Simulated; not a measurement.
# Al(111) / 4 layers Os(0001) / Al(111): conductance against the energy step

Wanted: the least effort in the energy step that serves for the transmission of Al(111) / 4 layers Os(0001) / Al(111).

Calculated with an electronic-structure code; plane-wave DFT, PBE, PAW files; ballistic transport by layer matching (Landauer), zero bias.

### 1. The structure

The cell holds 14 atoms: 10 Al and 4 Os. Its edges and angles: a = 2.862 Å, b = 2.862 Å, c = 31.254 Å, α = 90.0°, β = 90.0°, γ = 120.0°. It derives from Al and Os. Regions: lead, 10 atoms (10 Al); films, 4 atoms (4 Os). The structure is stacked along c, and the current runs across the ab planes.

### 2. Rung 1

This rung of a ladder sets the energy step to 0.038 eV. Energies from -0.27 to 0.27 eV in steps of 0.038 eV cover the slope of the Fermi function at 300 K, so the program can form a conductance.

The input, input.yaml:

```yaml
crystal:
  lattice:
    - [2.862347037, 0.0, 0.0]
    - [-1.4311735185, 2.4788652485, 0.0]
    - [0.0, 0.0, 31.2535349828]
  atoms:
    - { symbol: Al, position: [0.0, 0.0, 0.0373893156] }
    - { symbol: Al, position: [0.3333333333, 0.6666666667, 0.1121679469] }
    - { symbol: Al, position: [0.6666666667, 0.3333333333, 0.1869465782] }
    - { symbol: Al, position: [0.0, 0.0, 0.2617252095] }
    - { symbol: Os, position: [0.3333333333, 0.6666666667, 0.3306412361] }
    - { symbol: Os, position: [0.6666666667, 0.3333333333, 0.3936946578] }
    - { symbol: Os, position: [0.3333333333, 0.6666666667, 0.4567480796] }
    - { symbol: Os, position: [0.6666666667, 0.3333333333, 0.5198015013] }
    - { symbol: Al, position: [0.0, 0.0, 0.5887175279] }
    - { symbol: Al, position: [0.3333333333, 0.6666666667, 0.6634961592] }
    - { symbol: Al, position: [0.6666666667, 0.3333333333, 0.7382747905] }
    - { symbol: Al, position: [0.0, 0.0, 0.8130534218] }
    - { symbol: Al, position: [0.3333333333, 0.6666666667, 0.8878320531] }
    - { symbol: Al, position: [0.6666666667, 0.3333333333, 0.9626106844] }
kpoints:
  mp_grid: { grid: [13, 13, 1] }
hamiltonian:
  xc: pbe
scf:
  occupations: { method: fermi_dirac, width: 0.1 }
output:
  transmission:
    leads: [[0, 1]]
    kmesh: [20, 20]
    e_range: [-0.27, 0.27]
    de: 0.038
```

Started as:

```sh
dft run input.yaml --threads 4 --pin off --max-ram 8192MiB --backend cpu --events-out ev --progress --plain --runs-dir out
```

Numbers of over 12 decimals in the logs are rounded to 6 here.

The program printed:

```text
Engine: dft, x86_64-unknown-linux-gnu
Pseudopotentials: kind: paw
Pseudopotential: Al, paw, valence charge 3, recommended cutoff 420 eV (normal), Al.paw
Pseudopotential: Os, paw, valence charge 16, recommended cutoff 420 eV (normal), Os.paw
Functional definition: PBE
  parameter kappa = 0.804
  parameter beta = 0.066725
  exchange = pbe_x(kappa = kappa, mu = beta*pi^2/3)
  correlation = pbe_c(beta = beta)
Crystal: 14 atoms, lattice volume = 221.755 Å³
Basis set: ecut = 420 eV, 4353 PW (Γ)
Bands: 61, of which v1, the nominal top of the filled ones, is band 47 counted from 1 (46 counted from 0)
Symmetry: 12 space group operations
Space group: P-3m1 (ITA 164), of the structure as read, at distance tolerance 6.1e-5 Å
k-points: 21 of 169
Non-local potential: Al, projectors of the file, l = 0: 2, l = 1: 2, l = 2: 1
Non-local potential: Os, projectors of the file, l = 0: 3, l = 1: 2, l = 2: 2, l = 3: 1
PAW form: soft (Blöchl's): semilocal exchange-correlation on the pseudo side does not see the compensation charge
PAW one-centre angular grid: Al, 110 points (default); XC on 64 Gauss nodes
PAW one-centre angular grid: Os, 590 points (default); XC on 64 Gauss nodes
Initial density: superposition of atomic densities (neutral atoms: chi_scale 0, normalization atom), corrected by the library's trained network
Initial wavefunctions: pseudopotential atomic-orbital guess
Functional: x = pbe(κ = 0.804, μ = 0.219515), c = pbe(β = 0.066725)
SCF iter   1: F=—  HF=-50912.949931 eV  |F-HF|=—  |Δ(HF+E_count)|=         —  Δρ=8.64e-3  dr2=8.77e0  ethr=1.77e-3  ⟨swp⟩=8.1  Hψ=5356  notcnv=0  defer=4
preconditioner: auto → Kerker (q_TF=auto, 2.365 Å⁻¹)  [metal: Δε(μ)=0.034 eV  Ē_g=6.284 eV  σ=0.100 eV  W_gap=0.09  n_scr=22 (ndim 8)  ℏωp=19.6 eV  f_vac=0.000  D(μ)=7.07/eV (n_scr^D=22)]
SCF iter   2: F=—  HF=-50912.912623 eV  |F-HF|=—  |Δ(HF+E_count)|=   3.73e-2  Δρ=4.54e-3  dr2=3.18e0  ethr=1.77e-3  ⟨swp⟩=1.0  Hψ=1491  notcnv=0  defer=4
SCF iter   3: F=—  HF=-50912.892949 eV  |F-HF|=—  |Δ(HF+E_count)|=   1.97e-2  Δρ=7.80e-4  dr2=3.26e-2  ethr=1.77e-3  ⟨swp⟩=1.0  Hψ=1264  notcnv=0  defer=4
SCF iter   4: F=—  HF=-50912.892158 eV  |F-HF|=—  |Δ(HF+E_count)|=   7.91e-4  Δρ=1.65e-4  dr2=2.52e-3  ethr=3.47e-5  ⟨swp⟩=1.0  Hψ=1264  notcnv=0  defer=6
SCF iter   5: F=—  HF=-50912.892143 eV  |F-HF|=—  |Δ(HF+E_count)|=   1.57e-5  Δρ=5.35e-5  dr2=3.14e-5  ethr=2.68e-6  ⟨swp⟩=1.0  Hψ=1264  notcnv=0  defer=6
SCF iter   6: F=—  HF=-50912.892339 eV  |F-HF|=—  |Δ(HF+E_count)|=   1.96e-4  Δρ=9.11e-6  dr2=8.78e-7  ethr=3.34e-8  ⟨swp⟩=1.5  Hψ=1371  notcnv=0  defer=7
SCF iter   7: F=-50912.892339 eV  HF=-50912.892339 eV  |F-HF|=2.43e-8  |Δ(HF+E_count)|=   1.34e-9  Δρ=1.53e-6  dr2=2.68e-8  ethr=1.06e-10  ⟨swp⟩=9.5  Hψ=3601  notcnv=0
SCF 1 converged in 7 iterations: F = -50912.892339 eV  dr2 = 2.68e-8
  greatest PAW one-centre occupation: 1.000 electrons in one spin orbital (limit 2), on the Os atom at site 6 (counted from 0), in its partial waves of l = 0
transmission: 191 of 1892 steps passed
transmission: 379 of 1892 steps passed
[...]
transmission: 1892 of 1892 steps passed
SCF converged after 7 iterations
Free energy (F): -50912.892339 eV
Harris-Foulkes:  -50912.892339 eV  (|F-HF|=2.43e-8)
Internal energy: -50912.646452 eV  (E = F + TS)
E sigma→0 (E₀):  -50912.769396 eV
Entropy (-TS):   -0.245887 eV (-17.563 meV/atom)
Fermi energy:    12.442919 eV
--- Per-component energies (eV) ---
  E_band       = -885.205780
  E_kinetic    = 2479.322624
  E_local      = -112327.057064  (includes V_loc(G=0)·N_el)
  E_nonlocal   = 95.360082
  E_hartree    = 55584.658420
  E_xc         = -1464.981793
  E_vxc        = -1426.920753  (∫ρ·V_xc dr)
  E_paw        = -40721.062307  (= ΣΔE_a)
  E_vpaw       = -875.257596  (= ΣTr[D̂ρ^β])
  E_aug_tail   = -0.000255  (compensation charges beyond the density's cutoff)
  E_ewald      = 45441.113840
  E_smearing   = -0.245887  (= −TS)
  E_closure    = -0.000000  (closes the sum)
  Σ components = -50912.892339   (vs F -50912.892339, Δ=0.00e0)
--- Band table (eV; the first three rows and the last of 21) ---
  k-point 0: bands = [... 43 lower, 11.0175, 11.0175, 12.2541, 12.3094, 12.4632, 12.4632, 13.7372, 13.7372, ... 10 higher]
  k-point 1: bands = [... 43 lower, 10.9598, 11.0173, 11.7442, 12.3715, 12.4151, 12.5849, 13.7390, 13.8297, ... 10 higher]
  k-point 2: bands = [... 43 lower, 11.0604, 11.1905, 11.5168, 12.3318, 12.5912, 12.8673, 13.7337, 14.1290, ... 10 higher]
  k-point 20: bands = [... 43 lower, 10.9355, 11.0144, 11.0966, 11.2805, 11.3900, 11.5245, 11.7904, 11.8597, ... 10 higher]
--- Transmission ---
  basis      : 61 plane waves across, 43 finite elements along
  points     : 44, standing for a mesh of 20 x 20
  filling    : by the input's occupations and mesh, since the crystals that have channels conduct as metals do. If one of these is a semiconductor, that mesh has misplaced its level
  energies   : 15 from -0.270000 to 0.262000 eV about the Fermi level, 0.038000 eV apart; the leads are filled to 0.000000 eV, and channels, transmission and decay are at -0.004000 eV
  crystal 0  : Al1, at the sites [0, 1], period 2.3371 Å, over 23.37 Å; its Hamiltonian steps by up to 18.8 meV
    offset         : up to 0.0000 Å between an atom of the period and one for which it stands
    filled         : 60.4 meV under the level at which it is neutral
    channels       : 1.322500e0 a spin
    conductance    : 1.4382e15 S/m² at 300 K; may be off by some 0.0 % by where its bands' edges are placed, 6.3 % from the k-mesh, 1.8 % from the distance to neutral
    slowest decay  : 0.0431 /Å at (0.3500, 0.3000)
  junction   : crystal 0 to crystal 0, -1.64 to 27.28 Å
    transmission   : 1.910221e-1 a spin
    conductance    : 2.2183e14 S/m² at 300 K (2.3609e14 on every other point, 2.2310e14 on every other energy)
    error estimate : 0.6 % from the energy spacing and 0.0 % from band edges of the leads and from resonances (wavevectors taken as independent; lower de), 14.5 % from the k-mesh, 27.2 % from the steps of its leads' Hamiltonians or their offsets (lay more layers), 4.2 % from the distance to neutral
    resistance     : 3.8128e-3 Ω µm² beyond half of each lead's own
```

It took 14 s on 4 threads of Intel Xeon Platinum 8488C (Sapphire Rapids), shared host; peak memory 0.79 GiB.

Numbers from this step:

- free energy: -50912.8923 eV
- energy at zero smearing: -50912.7694 eV
- Fermi energy: 12.44 eV
- cell area: 7.095 Å²
- step of the lead's potential: 18.8 meV
- ballistic conductance of the lead: 1.44e15 S/m²
- estimated errors of the lead's conductance: 0, 6.3, 1.8 % (band edges, k-mesh, distance from neutral)
- lead conductance per cell: 1.317 G₀
- conductance of the junction: 2.22e14 S/m²
- junction conductance per cell: 0.2031 G₀
- estimated errors of the junction's conductance: 0.6, 0, 14.5, 27.2, 4.2 % (energy step, band edges, k-mesh, leads' steps, distance from neutral)
- area resistance that the stack adds (contact term taken off, spin by spin): 3.813 fΩ m²

Per spin. Transmission, zone mean against energy, zero at the Fermi level:

```csv
energy (eV),"transmission, zone mean"
-0.270,0.178
-0.232,0.189
-0.194,0.161
-0.156,0.175
-0.118,0.245
-0.080,0.262
-0.042,0.235
-0.004,0.191
0.034,0.180
0.072,0.189
0.110,0.210
0.148,0.234
0.186,0.210
0.224,0.202
0.262,0.200
```

Per spin. The open channels, zone mean, lead by energy, zero at the Fermi level:

```
energy (eV)  open channels, zone mean, lead
     -0.270                            1.29
     -0.232                            1.29
     -0.194                            1.28
     -0.156                            1.31
     -0.118                            1.28
     -0.080                            1.28
     -0.042                            1.29
     -0.004                            1.32
      0.034                            1.32
      0.072                            1.35
      0.110                            1.38
      0.148                            1.40
      0.186                            1.43
      0.224                            1.44
      0.262                            1.44
```

Transmission over k1 and k2. At -0.0040 eV from the Fermi level (the log's summary may quote the solved energy on the other side of it).

Ten even steps from '0' (0.00) to '9' (1.41):
```
46200000026410011001
12100000001210000000
10000000000001000000
00000045400000010001
10000014410000011001
00004101210140000000
10005410110145000100
10004421121124400011
42000111211211100024
96100000116110000016
44200011121121110002
11100044211211244000
10010005410110145000
00000000410121014000
11001100000144100000
01000100000045400000
10000001000000000000
10000000121000000012
41001100146200000026
94110101149411010114
```
Columns: k1 (b1) from -0.5 to 0.45; rows upwards: k2 (b2) from -0.5 to 0.45.

The lead's potential steps by 19 meV from period to period, small in itself. The program estimates the junction's conductance to 14 % from the k-mesh, 4.2 % from the leads' distance from neutral and 27 % from their steps; more lead layers would test the latter.

By hand: 1/G − 1/G_lead = 1/0.2218 − 1/1.438 = 3.81 fΩ m² with G in 10¹⁵ S/m².

### 3. Rung 2

This rung of a ladder sets the energy step to 0.026 eV.

Changes to input.yaml since step 2:

```diff
@@ -31,2 +31,2 @@
     e_range: [-0.27, 0.27]
-    de: 0.038
+    de: 0.026
```

The program printed:

```text
[...]
Crystal: 14 atoms, lattice volume = 221.755 Å³
Basis set: ecut = 420 eV, 4353 PW (Γ)
Bands: 61, of which v1, the nominal top of the filled ones, is band 47 counted from 1 (46 counted from 0)
[... 1 set-up line as in the run before ...]
[...]
k-points: 21 of 169
[...]
--- Transmission ---
  basis      : 61 plane waves across, 43 finite elements along
  points     : 44, standing for a mesh of 20 x 20
[...]
filled         : 60.5 meV under the level at which it is neutral
    channels       : 1.322500e0 a spin
[...]
slowest decay  : 0.0451 /Å at (0.3500, 0.3000)
  junction   : crystal 0 to crystal 0, -1.64 to 27.28 Å
    transmission   : 1.954870e-1 a spin
[...]
resistance     : 3.8134e-3 Ω µm² beyond half of each lead's own
[key lines of the parts left out:]
SCF converged after 7 iterations
Free energy (F): -50912.892339 eV
Fermi energy:    12.442919 eV
```

Wall time 16 s (4 threads); peak memory 0.78 GiB; 57 s of CPU time.

Numbers from this step:

```
estimated errors of the junction's conductance : 0.1, 0, 14.5, 24.6, 4.2 % (energy step, band edges, k-mesh, leads' steps, distance from neutral)
```

Per spin. Table of transmission, zone mean by energy, zero at the Fermi level:

| energy (eV) | transmission, zone mean |
| --- | --- |
| -0.270 | 0.178 |
| -0.244 | 0.182 |
| -0.218 | 0.169 |
| -0.192 | 0.161 |
| -0.166 | 0.167 |
| -0.140 | 0.200 |
| -0.114 | 0.248 |
| -0.088 | 0.264 |
| -0.062 | 0.252 |
| -0.036 | 0.235 |
| -0.010 | 0.195 |
| 0.016 | 0.182 |
| 0.042 | 0.181 |
| 0.068 | 0.188 |
| 0.094 | 0.200 |
| 0.120 | 0.218 |
| 0.146 | 0.234 |
| 0.172 | 0.216 |
| 0.198 | 0.207 |
| 0.224 | 0.202 |
| 0.250 | 0.199 |

The conductance of the junction is 2.2e14 S/m², 0.018 % under the 2.2e14 S/m² of the last finished run, within the error estimates, leads' steps apart, of 14 and 14 %. The estimate from the leads' steps, 25 %, is larger still.

### 4. Rung 3

This rung of a ladder sets the energy step to 0.013 eV.

Changes to input.yaml since step 3:

```diff
@@ -31,2 +31,2 @@
     e_range: [-0.27, 0.27]
-    de: 0.026
+    de: 0.013
```

The program printed:

```text
[...]
Crystal: 14 atoms, lattice volume = 221.755 Å³
Basis set: ecut = 420 eV, 4353 PW (Γ)
Bands: 61, of which v1, the nominal top of the filled ones, is band 47 counted from 1 (46 counted from 0)
[... 1 set-up line as in the run before ...]
[...]
k-points: 21 of 169
[...]
--- Transmission ---
  basis      : 61 plane waves across, 43 finite elements along
  points     : 44, standing for a mesh of 20 x 20
[...]
filled         : 60.6 meV under the level at which it is neutral
    channels       : 1.322500e0 a spin
[...]
slowest decay  : 0.0406 /Å at (0.3500, 0.3000)
  junction   : crystal 0 to crystal 0, -1.64 to 27.28 Å
    transmission   : 1.869928e-1 a spin
[...]
resistance     : 3.8129e-3 Ω µm² beyond half of each lead's own
[key lines of the parts left out:]
SCF converged after 7 iterations
Free energy (F): -50912.892339 eV
Fermi energy:    12.442919 eV
```

The job ended after 22 s (4 threads; peak memory 0.75 GiB).

This step gave:

| Property | Result |
| --- | --- |
| estimated errors of the junction's conductance | 0, 0, 14.5, 24.6, 4.2 % (energy step, band edges, k-mesh, leads' steps, distance from neutral) |

The conductance of the junction is 2.2e14 S/m², 0.014 % over the 2.2e14 S/m² of the last finished run, within the error estimates, leads' steps apart, of 14 and 14 %. The estimate from the leads' steps, 25 %, is larger still.

### 5. Rung 4

This rung of a ladder sets the energy step to 0.0065 eV.

Changes to input.yaml since step 4:

```diff
@@ -31,2 +31,2 @@
     e_range: [-0.27, 0.27]
-    de: 0.013
+    de: 0.0065
```

The program printed:

```text
[...]
Crystal: 14 atoms, lattice volume = 221.755 Å³
Basis set: ecut = 420 eV, 4353 PW (Γ)
Bands: 61, of which v1, the nominal top of the filled ones, is band 47 counted from 1 (46 counted from 0)
[... 1 set-up line as in the run before ...]
[...]
k-points: 21 of 169
[...]
--- Transmission ---
  basis      : 61 plane waves across, 43 finite elements along
  points     : 44, standing for a mesh of 20 x 20
[...]
filled         : 60.6 meV under the level at which it is neutral
    channels       : 1.322500e0 a spin
[...]
slowest decay  : 0.0406 /Å at (0.3500, 0.3000)
  junction   : crystal 0 to crystal 0, -1.64 to 27.28 Å
    transmission   : 1.869928e-1 a spin
[...]
resistance     : 3.8128e-3 Ω µm² beyond half of each lead's own
[key lines of the parts left out:]
SCF converged after 7 iterations
Free energy (F): -50912.892339 eV
Fermi energy:    12.442919 eV
```

Wall time 38 s (4 threads); peak memory 0.79 GiB; 2.4 min of CPU time.

This step gave:

| Quantity | Value |
| --- | --- |
| estimated errors of the junction's conductance | 0.1, 0, 14.5, 26.6, 4.2 % (energy step, band edges, k-mesh, leads' steps, distance from neutral) |

Per spin. The transmission, zone mean by energy, zero at the Fermi level:

```csv
energy (eV),"transmission, zone mean"
-0.2570,0.173
-0.2375,0.193
-0.2180,0.169
-0.1985,0.161
-0.1790,0.162
-0.1595,0.171
-0.1400,0.200
-0.1205,0.242
-0.1010,0.254
-0.0880,0.264
-0.0815,0.263
-0.0620,0.252
-0.0425,0.235
-0.0230,0.210
0.0030,0.187
0.0225,0.181
0.0420,0.181
0.0615,0.186
0.0810,0.193
0.1005,0.204
0.1200,0.218
0.1395,0.233
0.1460,0.234
0.1590,0.226
0.1785,0.212
0.1980,0.207
0.2175,0.204
0.2370,0.200
0.2630,0.200
```

The conductance of the junction is 2.2e14 S/m², 0 % under the 2.2e14 S/m² of the last finished run, within the error estimates, leads' steps apart, of 14 and 14 %. The estimate from the leads' steps, 27 %, is larger still.

### 6. All levels side by side

Times are for 4 threads of Intel Xeon Platinum 8488C (Sapphire Rapids), shared host. Results by setting:

```csv
no.,rung (eV),conductance of the junction (S/m²),"area resistance that the stack adds (contact term taken off, spin by spin) (fΩ m²)",time,memory (GiB)
1,0.0065,2.22e14,3.813,38 s,0.79
2,0.013,2.22e14,3.813,22 s,0.75
3,0.026,2.22e14,3.813,16 s,0.78
4,0.038,2.22e14,3.813,14 s,0.79
```

The runs together. Transmission, zone mean against energy, zero at the Fermi level:

```csv
energy (eV),0.0065,0.013,0.026,0.038
-0.25050,0.175,0.178,0.181,0.184
-0.23750,0.193,0.185,0.179,0.187
-0.22450,0.175,0.178,0.172,0.183
-0.19850,0.161,0.162,0.163,0.164
-0.17250,0.164,0.164,0.165,0.169
-0.15300,0.179,0.179,0.183,0.180
-0.12700,0.230,0.230,0.224,0.228
-0.10100,0.254,0.254,0.256,0.253
-0.08800,0.264,0.264,0.264,0.259
-0.08150,0.263,0.261,0.261,0.262
-0.07500,0.258,0.258,0.258,0.259
-0.04900,0.243,0.243,0.243,0.240
-0.02300,0.210,0.210,0.215,0.213
0.00300,0.187,0.187,0.189,0.189
0.02250,0.181,0.181,0.182,0.184
0.04850,0.183,0.183,0.183,0.184
0.07450,0.190,0.190,0.191,0.191
0.10050,0.204,0.204,0.204,0.205
0.12650,0.223,0.223,0.222,0.220
0.14600,0.234,0.234,0.234,0.233
0.15250,0.231,0.230,0.230,0.231
0.17200,0.216,0.216,0.216,0.219
0.19800,0.207,0.207,0.207,0.207
0.22400,0.202,0.202,0.202,0.202
0.25000,0.199,0.199,0.199,0.200
```

### 7. What came out

```
conductance, energy step 0.038  : 0.2218×10¹⁵ S/m²
conductance, energy step 0.026  : 0.2218×10¹⁵ S/m²
conductance, energy step 0.013  : 0.2218×10¹⁵ S/m²
conductance, energy step 0.0065 : 0.2218×10¹⁵ S/m²
```

**Reading.** Over the ladder the conductance spans 0.018 %. Distance from the last rung (0.0065, 38 s): 0.038: 0.0045 % in 14 s; 0.026: 0.014 % in 16 s; 0.013: 0 % in 22 s. From 0.038 on, every rung lies within 2 % of the last, at 38 % of its time. The area resistance, a difference of two terms and so more sensitive, spans 3.81 to 3.81 fΩ m² over the rungs at advised settings. The last rung is a reference, not a proven limit, and errors from the settings that all rungs share don't show in this ladder. Spin-orbit coupling is left out, which matters for Os. The program's error estimate for the conductance, leads' steps apart, is near 14 %. The program's estimate of the error from the leads' steps alone runs to 27 %, although the steps are small; only longer leads would test it. Os(0001) is stretched by 4.7 % in plane to fit Al(111), at its own atomic volume.

[Logs are printed without paths, hosts, clocks, repeated set-up lines and the standing remarks that a program may print on its own settings, such as how far it seeks lower states.]

[Hosts, paths, dates, database ids (printed as entryN), source tags and the programs' standing remarks are cut or masked in the printed files.]
